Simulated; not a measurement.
## Mo(110) / 6.0 Å vacuum / V(110) under bias

Wanted: I(V), the biased transmission and the potential profile of Mo(110) / 6.0 Å vacuum / V(110).

Calculated with an electronic-structure code; plane-wave DFT, PBE, PAW files; density and current solved under bias between two reservoirs (Landauer), atoms on ideal sites; PAW set soft_1.

### Step 1. The starting structure

The cell holds 24 atoms: 11 Mo and 13 V. Its edges and angles: a = 2.725 Å, b = 2.725 Å, c = 65.993 Å, α = 90.0°, β = 90.0°, γ = 109.5°. It derives from Mo and V. Regions: left lead, 11 atoms (11 Mo); right lead, 13 atoms (13 V). Vacuum lies along c.

### Step 2. The bias sweep

The density is solved on a 8×8 mesh with one point along the slab's normal, since vacuum closes the cell; the transmission takes a finer 16×16 mesh, because tunnelling weighs small parts of the zone. The current is taken at 300 K, and the energy step of 0.036 eV resolves that Fermi function; the density is filled with the wider smearing of 0.1 eV, which the coarser mesh needs. The outer part of each lead acts as a reservoir. Both signs of the bias are run because the two electrodes differ.

The input, input.yaml:

```yaml
crystal:
  lattice:
    - [1.5735, -2.2252650404, 0.0]
    - [1.5735, 2.2252650404, 0.0]
    - [0.0, 0.0, 65.9925858374]
  atoms:
    - { symbol: Mo, position: [0.0, 0.0, 0.1060725218] }
    - { symbol: Mo, position: [0.5, 0.5, 0.1397924467] }
    - { symbol: Mo, position: [0.0, 0.0, 0.1735123717] }
    - { symbol: Mo, position: [0.5, 0.5, 0.2072322966] }
    - { symbol: Mo, position: [0.0, 0.0, 0.2409522215] }
    - { symbol: Mo, position: [0.5, 0.5, 0.2746721465] }
    - { symbol: Mo, position: [0.0, 0.0, 0.3083920714] }
    - { symbol: Mo, position: [0.5, 0.5, 0.3421119963] }
    - { symbol: Mo, position: [0.0, 0.0, 0.3758319212] }
    - { symbol: Mo, position: [0.5, 0.5, 0.4095518462] }
    - { symbol: Mo, position: [0.0, 0.0, 0.4432717711] }
    - { symbol: V, position: [0.0, 0.0, 0.5341910755] }
    - { symbol: V, position: [0.5, 0.5, 0.5641691091] }
    - { symbol: V, position: [0.0, 0.0, 0.5941471426] }
    - { symbol: V, position: [0.5, 0.5, 0.6241251762] }
    - { symbol: V, position: [0.0, 0.0, 0.6541032097] }
    - { symbol: V, position: [0.5, 0.5, 0.6840812433] }
    - { symbol: V, position: [0.0, 0.0, 0.7140592769] }
    - { symbol: V, position: [0.5, 0.5, 0.7440373104] }
    - { symbol: V, position: [0.0, 0.0, 0.774015344] }
    - { symbol: V, position: [0.5, 0.5, 0.8039933775] }
    - { symbol: V, position: [0.0, 0.0, 0.8339714111] }
    - { symbol: V, position: [0.5, 0.5, 0.8639494446] }
    - { symbol: V, position: [0.0, 0.0, 0.8939274782] }
kpoints:
  mp_grid: { grid: [8, 8, 1] }
hamiltonian:
  xc: pbe
  pseudopotentials: { kind: paw, paw: { folder: soft_1 } }
scf:
  occupations: { method: fermi_dirac, width: 0.1 }
  max_iter: 80
output:
  current_voltage:
    leads: [[4, 6], [16, 18]]
    bias: [0.8, -0.8, 1.6, -1.6]
    kmesh: [16, 16]
    de: 0.036
    electrode_ends: [10, 11]
  write_potential: true
  write_density: true
  volumetric_format: npy
  elf: true
```

Launch:

```
$ dft run input.yaml --threads 4 --pin off --max-ram 15360MiB --backend cpu --events-out ev --progress --plain --runs-dir out
```

Numbers of over 12 decimals in the logs are rounded to 6 here.

The program printed:

```text
Engine: dft, aarch64-unknown-linux-gnu
Pseudopotentials: kind: paw
Pseudopotential: Mo, paw, valence charge 14, recommended cutoff 420 eV (normal), soft_1/Mo.paw
Pseudopotential: V, paw, valence charge 13, recommended cutoff 420 eV (normal), soft_1/V.paw
Functional definition: PBE
  parameter kappa = 0.804
  parameter beta = 0.066725
  exchange = pbe_x(kappa = kappa, mu = beta*pi^2/3)
  correlation = pbe_c(beta = beta)
Crystal: 24 atoms, lattice volume = 462.140 Å³
Basis set: ecut = 420 eV, 9183 PW (Γ)
Bands: 194, of which v1, the nominal top of the filled ones, is band 162 counted from 1 (161 counted from 0)
Symmetry: 4 space group operations
Space group: Cmm2 (ITA 35), of the structure as read, at distance tolerance 7.7e-5 Å
k-points: 21 of 64
Non-local potential: Mo, projectors of the file, l = 0: 3, l = 1: 2, l = 2: 2, l = 3: 1
Non-local potential: V, projectors of the file, l = 0: 3, l = 1: 2, l = 2: 3, l = 3: 1
PAW form: soft (Blöchl's): semilocal exchange-correlation on the pseudo side does not see the compensation charge
PAW one-centre angular grid: Mo, 590 points (default); XC on 64 Gauss nodes
PAW one-centre angular grid: V, 590 points (default); XC on 64 Gauss nodes
Initial wavefunctions: pseudopotential atomic-orbital guess
Functional: x = pbe(κ = 0.804, μ = 0.219515), c = pbe(β = 0.066725)
SCF iter   1: F=—  HF=-92411.177891 eV  |F-HF|=—  |Δ(HF+E_count)|=         —  Δρ=1.29e-1  dr2=1.93e4  ethr=3.10e-3  ⟨swp⟩=9.0  Hψ=17793  notcnv=0
preconditioner: auto → LDOS  [metal: Δε(μ)=0.014 eV  Ē_g=3.583 eV  σ=0.100 eV  W_gap=0.04  n_scr=120 (ndim 8)  ℏωp=19.8 eV  f_vac=0.199  D(μ)=24.14/eV (n_scr^D=270)  β→1.0]
SCF iter   2: F=—  HF=-92403.070048 eV  |F-HF|=—  |Δ(HF+E_count)|=    8.11e0  Δρ=1.16e-1  dr2=1.31e3  ethr=3.10e-3  ⟨swp⟩=12.6  Hψ=23006  notcnv=1  defer=9
SCF iter   3: F=—  HF=-92374.882816 eV  |F-HF|=—  |Δ(HF+E_count)|=    2.82e1  Δρ=3.06e-2  dr2=1.79e2  ethr=3.10e-3  ⟨swp⟩=7.6  Hψ=13699  notcnv=0  defer=5
SCF iter   4: F=—  HF=-92374.003961 eV  |F-HF|=—  |Δ(HF+E_count)|=   8.79e-1  Δρ=1.05e-2  dr2=1.31e1  ethr=3.10e-3  ⟨swp⟩=6.8  Hψ=8941  notcnv=0  defer=23
SCF iter   5: F=—  HF=-92373.604329 eV  |F-HF|=—  |Δ(HF+E_count)|=   4.00e-1  Δρ=3.81e-3  dr2=1.45e0  ethr=3.10e-3  ⟨swp⟩=3.1  Hψ=5724  notcnv=0  defer=3
SCF iter   6: F=—  HF=-92373.476403 eV  |F-HF|=—  |Δ(HF+E_count)|=   1.28e-1  Δρ=2.54e-3  dr2=1.45e-1  ethr=4.48e-4  ⟨swp⟩=5.2  Hψ=7284  notcnv=0  defer=6
SCF iter   7: F=—  HF=-92373.461720 eV  |F-HF|=—  |Δ(HF+E_count)|=   1.47e-2  Δρ=1.04e-3  dr2=4.89e-2  ethr=4.48e-5  ⟨swp⟩=3.1  Hψ=6949  notcnv=0  defer=3
SCF iter   8: F=—  HF=-92373.462002 eV  |F-HF|=—  |Δ(HF+E_count)|=   2.83e-4  Δρ=4.09e-4  dr2=3.79e-3  ethr=1.51e-5  ⟨swp⟩=2.3  Hψ=5415  notcnv=0  defer=2
SCF iter   9: F=—  HF=-92373.461953 eV  |F-HF|=—  |Δ(HF+E_count)|=   4.91e-5  Δρ=3.28e-4  dr2=1.79e-3  ethr=1.17e-6  ⟨swp⟩=3.3  Hψ=6573  notcnv=0  defer=1
SCF iter  10: F=—  HF=-92373.461900 eV  |F-HF|=—  |Δ(HF+E_count)|=   5.32e-5  Δρ=6.46e-5  dr2=1.19e-4  ethr=5.54e-7  ⟨swp⟩=3.2  Hψ=6053  notcnv=0  defer=2
SCF iter  11: F=—  HF=-92373.461900 eV  |F-HF|=—  |Δ(HF+E_count)|=   2.14e-7  Δρ=3.07e-5  dr2=2.85e-5  ethr=3.68e-8  ⟨swp⟩=3.2  Hψ=6250  notcnv=0  defer=1
SCF iter  12: F=—  HF=-92373.462170 eV  |F-HF|=—  |Δ(HF+E_count)|=   2.70e-4  Δρ=8.11e-6  dr2=2.22e-6  ethr=8.82e-9  ⟨swp⟩=2.1  Hψ=5079  notcnv=0  defer=1
SCF iter  13: F=—  HF=-92373.462170 eV  |F-HF|=—  |Δ(HF+E_count)|=   3.47e-7  Δρ=5.08e-6  dr2=8.12e-7  ethr=6.89e-10  ⟨swp⟩=2.9  Hψ=6228  notcnv=0  defer=1
SCF iter  14: F=—  HF=-92373.462170 eV  |F-HF|=—  |Δ(HF+E_count)|=   1.28e-7  Δρ=2.11e-6  dr2=3.47e-7  ethr=2.51e-10  ⟨swp⟩=2.3  Hψ=5523  notcnv=0  defer=1
SCF iter  15: F=-92373.462170 eV  HF=-92373.462170 eV  |F-HF|=6.34e-9  |Δ(HF+E_count)|=  1.16e-10  Δρ=6.30e-7  dr2=8.65e-9  ethr=3.10e-11  ⟨swp⟩=17.3  Hψ=16452  notcnv=0
SCF 1 converged in 15 iterations: F = -92373.462170 eV  dr2 = 8.65e-9
[...]
bias +0 V, iteration  1: dr2 1.11e-1 eV, mean Fermi level 13.1064 eV
bias +0 V, iteration  2: dr2 1.52e-3 eV, mean Fermi level 13.1072 eV
bias +0 V, iteration  3: dr2 1.02e-3 eV, mean Fermi level 13.1069 eV
bias +0 V, iteration  4: dr2 3.53e-5 eV, mean Fermi level 13.1074 eV
bias +0 V, iteration  5: dr2 6.12e-6 eV, mean Fermi level 13.1075 eV
bias +0 V, iteration  6: dr2 3.98e-7 eV, mean Fermi level 13.1076 eV
bias +0 V, iteration  7: dr2 2.52e-8 eV, mean Fermi level 13.1076 eV
bias +0.8 V, iteration  1: dr2 2.65e3 eV, mean Fermi level 13.2713 eV
bias +0.8 V, iteration  2: dr2 2.66e2 eV, mean Fermi level 13.1850 eV
bias +0.8 V, iteration  3: dr2 5.39e0 eV, mean Fermi level 13.1223 eV
bias +0.8 V, iteration  4: dr2 2.98e-1 eV, mean Fermi level 13.1207 eV
bias +0.8 V, iteration  5: dr2 6.53e-3 eV, mean Fermi level 13.1204 eV
bias +0.8 V, iteration  6: dr2 2.51e-4 eV, mean Fermi level 13.1201 eV
bias +0.8 V, iteration  7: dr2 1.91e-4 eV, mean Fermi level 13.1199 eV
[...]
bias -1.6 V, iteration  6: dr2 2.23e-4 eV, mean Fermi level 13.0965 eV
bias -1.6 V, iteration  7: dr2 4.30e-5 eV, mean Fermi level 13.0967 eV
bias -1.6 V, iteration  8: dr2 9.36e-7 eV, mean Fermi level 13.0968 eV
bias -1.6 V, iteration  9: dr2 2.25e-7 eV, mean Fermi level 13.0968 eV
bias -1.6 V, iteration 10: dr2 9.36e-8 eV, mean Fermi level 13.0968 eV
transmission: 279 of 2774 steps passed
transmission: 555 of 2774 steps passed
[...]
transmission: 2774 of 2774 steps passed
WARN: The output density's exchange-correlation potential varies sharply where the density is thin. Do not read a vacuum level from v_tot or v_xc, or from such a field of the output density. On a cell that repeats whose density bears no net charge and no dipole along the vacuum's axis use v_es (v_loc + v_h of the components); under efield.dipole_correction with no amplitude use v_es + v_field, which holds any externa [...]
SCF converged after 15 iterations
Free energy (F): -92373.462170 eV
Harris-Foulkes:  -92373.462170 eV  (|F-HF|=6.34e-9)
Internal energy: -92372.472621 eV  (E = F + TS)
E sigma→0 (E₀):  -92372.967396 eV
Entropy (-TS):   -0.989550 eV (-41.231 meV/atom)
Fermi energy:    13.104874 eV
--- Per-component energies (eV) ---
  E_band       = -4291.357307
  E_kinetic    = 8472.592395
  E_local      = -405027.281998  (includes V_loc(G=0)·N_el)
  E_nonlocal   = 2693.091750
  E_hartree    = 199191.014316
  E_xc         = -3426.576128
  E_vxc        = -4298.568197  (∫ρ·V_xc dr)
  E_paw        = -49959.300113  (= ΣΔE_a)
  E_vpaw       = -4513.246961  (= ΣTr[D̂ρ^β])
  E_aug_tail   = 0.014500  (compensation charges beyond the density's cutoff)
  E_ewald      = 155683.972658
  E_smearing   = -0.989550  (= −TS)
  E_closure    = 0.000000  (closes the sum)
  Σ components = -92373.462170   (vs F -92373.462170, Δ=0.00e0)
--- Band table (eV; the first three rows and the last of 21) ---
  k-point 0: bands = [... 158 lower, 13.4100, 13.4543, 13.5311, 13.5595, 13.5965, 13.6131, 13.6390, 13.6628, ... 28 higher]
  k-point 1: bands = [... 158 lower, 13.0634, 13.1627, 13.1803, 13.2003, 13.2264, 13.2840, 13.3654, 13.3871, ... 28 higher]
  k-point 2: bands = [... 158 lower, 12.8671, 12.8833, 12.9333, 12.9881, 13.0078, 13.0553, 13.1053, 13.1119, ... 28 higher]
  k-point 20: bands = [... 158 lower, 13.6932, 13.9027, 14.1278, 14.2393, 14.3553, 14.3743, 14.5684, 14.6106, ... 28 higher]
--- Current–voltage curve ---
  leads      : [4, 6] from 7.00 to 29.25 and [16, 18] from 35.25 to 58.99 Å, reservoirs outside 21.16 and 43.89
  electrodes : end at 29.25 and 35.25 Å
  density    : 436 bands, filled at a thermal energy of 1.000e-1 eV; current at 300 K
  bias (V)   current (A)   every other point   every other energy   edges, levels   drop (V)   electrons moved   misfit (meV)   iterations
        +0      0.0000e0            0.0000e0             0.0000e0        0.0000e0     +0.000            0.00e0           77.4   7
      +0.8     1.9897e-6           1.9629e-6            1.9752e-6       3.9740e-8     +0.773           9.35e-3           89.8   11
      -0.8    -2.2820e-6          -1.6553e-6           -2.2990e-6       1.0313e-6     -0.773          -4.11e-3           57.7   10
      +1.6     3.7938e-6           3.8908e-6            3.7923e-6       7.2359e-8     +1.561           2.22e-2           87.5   10
      -1.6    -2.9255e-6          -2.5222e-6           -2.8843e-6       3.2427e-7     -1.564          -2.00e-2           81.5   10
  At 0 V the conductance is 4.0060e-6 S, 5.7205e13 S/m².
```

Wall time 53 min (4 threads of Arm Neoverse V1, shared host); peak memory 7.1 GiB.

This run has no spin polarisation, although V can carry a moment.

This step gave:

* free energy: -92373.4622 eV
* energy at zero smearing: -92372.9674 eV
* Fermi energy: 13.10 eV
* conductance at 0 V: 5.72e13 S/m²
* conductance at 0 V per cell: 0.05170 G₀
* current at 0.8 V: 1.99e-6 A
* voltage drop at 0.8 V: 0.7732 V
* current at -0.8 V: -2.28e-6 A
* voltage drop at -0.8 V: -0.7733 V
* current at 1.6 V: 3.79e-6 A
* voltage drop at 1.6 V: 1.561 V
* current at -1.6 V: -2.93e-6 A
* voltage drop at -1.6 V: -1.564 V
* cell area: 7.003 Å²
* I/V at the lowest positive bias, per cell: 0.03210 G₀

Cell area 7.003 Å². Current through one cell, I against bias:

| bias (V) | current through one cell, I (μA) |
| --- | --- |
| -1.60 | -2.93 |
| -0.80 | -2.28 |
| 0.00 | 0 |
| 0.80 | 1.99 |
| 1.60 | 3.79 |

Curves for up to five of the biases; the window between the two Fermi levels is ±V/2. Transmission per spin, zone mean against energy, zero at the mean Fermi level; read off at these points:

| energy (eV) | 0 V | 0.8 V | -0.8 V | 1.6 V | -1.6 V |
| --- | --- | --- | --- | --- | --- |
| -1.080 | - | - | - | 0.0254 | 2.5e-4 |
| -0.972 | - | - | - | 0.0367 | 1.8e-4 |
| -0.864 | - | - | - | 0.0388 | 1.9e-4 |
| -0.756 | - | - | - | 0.0248 | 0.00242 |
| -0.648 | - | 0.0438 | 0.00830 | 0.0203 | 0.00162 |
| -0.540 | - | 0.0375 | 0.00464 | 0.0215 | 0.00152 |
| -0.432 | - | 0.0272 | 0.0261 | 0.0253 | 0.00513 |
| -0.324 | - | 0.0237 | 0.0206 | 0.0188 | 0.00848 |
| -0.216 | 0.0397 | 0.0254 | 0.0156 | 0.00863 | 0.0168 |
| -0.108 | 0.0658 | 0.0268 | 0.0267 | 0.0329 | 0.00765 |
| -0.072 | 0.0667 | 0.0353 | 0.0314 | 0.0316 | 0.0117 |
| 0.000 | 0.0497 | 0.0383 | 0.0393 | 0.0288 | 0.0199 |
| 0.072 | 0.0467 | 0.0418 | 0.0601 | 0.0297 | 0.0237 |
| 0.108 | 0.0456 | 0.0421 | 0.0641 | 0.0364 | 0.0296 |
| 0.216 | 0.0317 | 0.0174 | 0.0440 | 0.0326 | 0.0309 |
| 0.324 | - | 0.0430 | 0.0369 | 0.0358 | 0.0483 |
| 0.432 | - | 0.0453 | 0.0329 | 0.0391 | 0.0675 |
| 0.540 | - | 0.0380 | 0.0250 | 0.0346 | 0.0445 |
| 0.648 | - | 0.0424 | 0.0215 | 0.0531 | 0.0505 |
| 0.756 | - | - | - | 0.0428 | 0.0332 |
| 0.864 | - | - | - | 0.0364 | 0.0173 |
| 0.972 | - | - | - | 0.0366 | 0.0130 |
| 1.080 | - | - | - | 0.0407 | 0.0240 |

The open channels of the leads at 0 V, zone mean by energy, zero at the Fermi level:

| energy (eV) | channels left | channels right |
| --- | --- | --- |
| -0.288 | 0.977 | 1.83 |
| -0.252 | 0.977 | 1.91 |
| -0.216 | 0.977 | 2.02 |
| -0.180 | 1.04 | 2.05 |
| -0.144 | 1.04 | 1.95 |
| -0.108 | 1.13 | 1.95 |
| -0.072 | 1.13 | 1.89 |
| -0.036 | 1.10 | 1.74 |
| 0.000 | 1.10 | 1.68 |
| 0.036 | 1.09 | 1.56 |
| 0.072 | 1.07 | 1.69 |
| 0.108 | 1.09 | 1.58 |
| 0.144 | 1.12 | 1.46 |
| 0.180 | 1.10 | 1.37 |
| 0.216 | 1.19 | 1.32 |
| 0.252 | 1.20 | 1.29 |
| 0.288 | 1.32 | 1.23 |

Table of Hartree potential energy less that at 0 V, planar mean by z:

| z (Å) | 0.8 V (eV) | -0.8 V (eV) | 1.6 V (eV) | -1.6 V (eV) |
| --- | --- | --- | --- | --- |
| 0.0 | 0.00921 | -0.00173 | 0.0238 | -0.00652 |
| 2.5 | 0.212 | -0.204 | 0.428 | -0.413 |
| 5.0 | 0.396 | -0.385 | 0.790 | -0.777 |
| 7.5 | 0.412 | -0.401 | 0.823 | -0.811 |
| 10.0 | 0.412 | -0.401 | 0.824 | -0.811 |
| 12.5 | 0.411 | -0.400 | 0.820 | -0.809 |
| 15.0 | 0.407 | -0.396 | 0.814 | -0.804 |
| 17.5 | 0.401 | -0.390 | 0.807 | -0.791 |
| 20.0 | 0.396 | -0.385 | 0.800 | -0.783 |
| 22.5 | 0.400 | -0.384 | 0.801 | -0.783 |
| 25.0 | 0.389 | -0.373 | 0.789 | -0.786 |
| 27.5 | 0.377 | -0.361 | 0.784 | -0.788 |
| 30.0 | 0.381 | -0.370 | 0.811 | -0.807 |
| 32.5 | -0.0540 | -0.154 | -0.172 | -0.105 |
| 35.0 | -0.390 | 0.426 | -0.786 | 0.810 |
| 37.5 | -0.367 | 0.362 | -0.747 | 0.762 |
| 40.0 | -0.375 | 0.377 | -0.761 | 0.774 |
| 42.5 | -0.379 | 0.387 | -0.765 | 0.779 |
| 45.0 | -0.382 | 0.392 | -0.765 | 0.781 |
| 47.5 | -0.383 | 0.393 | -0.769 | 0.782 |
| 50.0 | -0.385 | 0.397 | -0.773 | 0.787 |
| 52.5 | -0.387 | 0.399 | -0.776 | 0.789 |
| 55.0 | -0.388 | 0.399 | -0.777 | 0.789 |
| 57.5 | -0.387 | 0.399 | -0.777 | 0.788 |
| 60.0 | -0.394 | 0.406 | -0.791 | 0.803 |
| 62.5 | -0.272 | 0.281 | -0.538 | 0.557 |
| 65.0 | -0.0713 | 0.0790 | -0.137 | 0.155 |

Valence density in the ca plane at fractional y = 0.000, with atoms of Mo and V within 0.2 Å of it. It is the smooth field of the valence electrons, not physical close to the nuclei.

Ten steps, logarithmic in the rise over the least value, from '0' (0 e/Å³) to '9' (15 e/Å³), each cell a mean:
```
78864222222368874100000000014798522212258985
56653222222356653100000000012566322222235663
34432222222234432100000000001233222222222332
22222222222222221100000000001122222222222222
23322222222223321100000000001222222222222222
45542222222245542100000000002454322222224542
67763222222367764100000000013787522212247874
78874222222468875100000000014899622212258996
```
Columns run along c (16.0 Å, from fractional 0.37 to 0.61 of the cell), rows up along a (2.7 Å). Atoms in or near the plane, at fractional coordinates: Mo at (0.38, 0.00), Mo at (0.44, 0.00), V at (0.53, 0.00), V at (0.59, 0.00).

ELF in the ca plane at fractional y = 0.000, with atoms of Mo and V within 0.2 Å of it. It is the smooth field of the valence electrons, not physical close to the nuclei.

Ten even steps from '0' (0.01) to '9' (0.72), each cell a mean:
```
98894454455489896100000000004999536665249995
69963454345358973111000001102576335545325762
35533544345434543222100012221233355435532223
43345654445543445542100013444334665335764336
33334544345433443332100012332223465335642224
57743553345347862111000001111454245445424542
89983454455379995100000001003898436555338984
96795455455487697100000000005999626665259996
```
Columns run along c (16.0 Å, from fractional 0.37 to 0.61 of the cell), rows up along a (2.7 Å). Atoms in or near the plane, at fractional coordinates: Mo at (0.38, 0.00), Mo at (0.44, 0.00), V at (0.53, 0.00), V at (0.59, 0.00).

Electrostatic potential energy in the ca plane at fractional y = 0.000, with atoms of Mo and V within 0.2 Å of it. With pseudopotentials it is smooth inside the atoms' cores, unlike the true potential.

Values in eV, 5 rows by 16 columns, each cell a mean:
```
-46 -15  13  13 -23 -40  10  17  17  15 -12 -22  12  14 -13 -21
 -6   6  12  12   4  -3  14  17  18  16   6   2  13  13   6   2
  8  12  11  12  11   9  16  18  18  17  12  11  14  13  13  12
-21   0  12  12  -5 -17  13  17  18  16  -1  -9  13  13  -1  -7
-51 -20  13  13 -29 -46   9  17  17  15 -15 -24  11  14 -16 -23
```
Columns run along c (16.0 Å, from fractional 0.37 to 0.61 of the cell; values clipped at the 3rd and 97th percentile), rows up along a (2.7 Å). Atoms in or near the plane, at fractional coordinates: Mo at (0.38, 0.00), Mo at (0.44, 0.00), V at (0.53, 0.00), V at (0.59, 0.00).

The biased cycles converged, and the potential of a lead differs from one period to the next by at most 90 meV, more than the few hundredths of an eV wanted.

By hand: at 1.6 V the transmission averages 0.0308 per spin between −V/2 and V/2, so I ≈ G0 T V = 7.748×10⁻⁵ S × 0.0308 × 1.6 V = 3.8e-6 A, against 3.8e-6 A from the program's sum.

### Step 3. Slope of the curve

This step: plane-wave DFT, PBE, PAW files; density and current solved under bias between two reservoirs (Landauer), differences of the sweep; PAW set soft_1.

The dI/dV by differences by bias:

| bias (V) | dI/dV by differences (G0 a cell) |
| --- | --- |
| -1.200 | 0.0104 |
| -0.400 | 0.0368 |
| 0.400 | 0.0321 |
| 1.200 | 0.0291 |

Rectification, by row:

| \|V\| (V) | I(+V) / \|I(-V)\| |
| --- | --- |
| 0.8 | 0.8719 |
| 1.6 | 1.297 |

### Step 4. What came out

* conductance at 0 V: 5.7e13 S/m²
* current density at -1.6 V: -4.18e13 A/m²
* current density at -0.8 V: -3.26e13 A/m²
* current density at 0.8 V: 2.84e13 A/m²
* current density at 1.6 V: 5.42e13 A/m²
* voltage drop at 1.6 V: 1.56 V

What this shows: The junction passes 5.4e13 A/m² at 1.6 V and has a conductance of 5.7e13 S/m² at 0 V. With 0.052 G0 per surface cell the junction lies between tunnelling and contact. 97.6 % of the bias falls between the cuts in the two leads at 1.6 V, the rest at the reservoirs. From 0.8 to 1.6 V in size, I/V changes by a factor of 0.95 on the positive branch (near linear) and 0.64 on the negative one (sublinear). The conductance at 0 V is 1.6 times I/V at 0.8 V: the window of that bias is wider than the energies solved at 0 V, so the cause isn't traced. At ±1.6 V the current is 1.3 times larger when the lower lead has the higher Fermi level, and the half mesh gives the same sense (1.5). The leads' potential fails to repeat by up to 90 meV, more than the few hundredths of an eV wanted. The program's estimate of what unresolved edges and levels may hide is 0.45 times the current at worst; it passes a fifth at -0.8 V, so those currents, and ratios taken from them, are uncertain by as much. On every other k-point the current differs by up to 27 % (at -0.8 V), so the mesh isn't converged. V(110) is stretched by 4.0 % in plane to fit Mo(110), at its own atomic volume. 1 further run is left out: refused by the program, or repeats without effect or without named leads.

[Logs are printed without paths, hosts, clocks, repeated set-up lines and the standing remarks that a program may print on its own settings, such as how far it seeks lower states.]

[Hosts, paths, dates, database ids (printed as entryN), source tags and the programs' standing remarks are cut or masked in the printed files.]
